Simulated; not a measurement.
Consider VS2 (1H sheet).

The cell holds 3 atoms: 1 V and 2 S. Cell: a = 3.167 Å, b = 3.167 Å, c = 30.002 Å, α = 90.0°, β = 90.0°, γ = 120.0°. Vacuum lies along c.

```xyz
3
Lattice="-2.7423 1.5833 0.0000 0.0000 -3.1666 0.0000 0.0000 0.0000 30.0017" Properties=species:S:1:pos:R:3
V     0.0000    0.0000    9.3954
S    -0.9141   -1.5833   10.8778
S    -0.9141   -1.5833    7.9131
```

The structure was relaxed with PBE. The structure was generated from a model, not taken from a measurement. The runs that relaxed it are not among those shown. The program's search for lower electronic states was switched off, so nothing shows that the state found is the lowest. PAW set soft_2, made with PBE.

A constrained-RPA run (non-magnetic PBE; V d + anion p, bands v7 to c4, 6×6×1 mesh, medium accuracy) builds 11 functions on bands 9.4 eV wide, with 13.0 electrons in the window. The bare on-site interaction is 18.1 eV and the bare J 0.62 eV.

What U and J survive the screening?

On the V d shell, U = 9.23 eV (51 % of the bare value), U′ = 8.22 eV, J = 0.50 eV.

The parent state is non-magnetic and the interaction static (zero frequency); U depends on the window and the orbitals, so it belongs to this model alone. A window that holds the anion p bands defines a model with explicit ligands; its U belongs to that model and is not the U of DFT+U.

Cost of the run (SCF and constrained RPA, PBE, VS2, 3 atoms, k-mesh 12×12×1, cutoff 420 eV, screening k-mesh 6×6×1): 6.6 min of wall time on 4 threads of Arm Neoverse V2, shared host.

[Paths, hosts, dates, memory and timing lines, banners, echoed tables and standing remarks are left out of the program output.]

[Logs are printed without paths, hosts, clocks, repeated set-up lines and the standing remarks that a program may print on its own settings, such as how far it seeks lower states.]

[Runs of the session that timed out or met a known fault of the program may be left out.]

[Hosts, paths, dates, database ids (printed as entryN), source tags and the programs' standing remarks are cut or masked in the printed files.]
